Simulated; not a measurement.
Some values are withheld and marked by numbers in brackets.

```json
{"subject": "The honeycomb InP bilayer (AB) under a gate", "lattice_ang": [[4.207, 0.0, -0.0], [-2.1035, 3.6433, 0.0], [0.0, 0.0, 38.0764]], "atoms": [["P", 0.6667, 0.3333, 0.4478], ["In", 0.3333, 0.6667, 0.4615], ["P", 1.0, 1.0, 0.5389], ["In", 0.6667, 0.3333, 0.5522]], "method": "plane-wave DFT, PBE-D3(BJ), built-in PAW (and 1 further level or step)", "program": "unnamed code", "settings_of_one_run": "cutoff 420 eV, 66×66×1 k-mesh, Fermi-Dirac occupations, smearing width 0.02585 eV, 2 layers, stack honeycomb InP bilayer (AB), gates one, above, added electrons 0, PAW set soft 2, distance from the layer to a gate 5 Å", "cost": "15 runs, 66 min in all on 4 threads of Arm Neoverse V1, shared host (the runs of this entry)", "notes": "The program’s warnings: xc potential rough in thin density. Spin-orbit coupling is left out, which matters for the bands of elements this heavy.", "results": {"gap_with_uncharged_gates": "0.927 eV", "gate_voltage_at_10x1e13_holes_per_cm2": "[1]", "gate_voltage_at_10x1e13_electrons_per_cm2": "+6.81 V", "total_capacitance_near_8x1e13_holes_per_cm2": "2.25 µF/cm²"}}
```

Q: Give the missing entries.

[1] gate voltage at 10×10¹³ holes per cm² (honeycomb InP bilayer, AB): -7.53 V. Putting 10×10¹³ holes per cm² on the layer takes -7.53 V on the gate; how far the Fermi level moves against the bands is taken for single layers without spin and with an even electron count alone.

[Logs are printed without paths, hosts, clocks, repeated set-up lines and the standing remarks that a program may print on its own settings, such as how far it seeks lower states.]

[Hosts, paths, dates, database ids (printed as entryN), source tags and the programs' standing remarks are cut or masked in the printed files.]

[Maps of the electrostatic potential energy from the program leave out the sawtooth potential of an applied field or a dipole correction, so their vacuum need not be flat; planar profiles and work functions include it.]
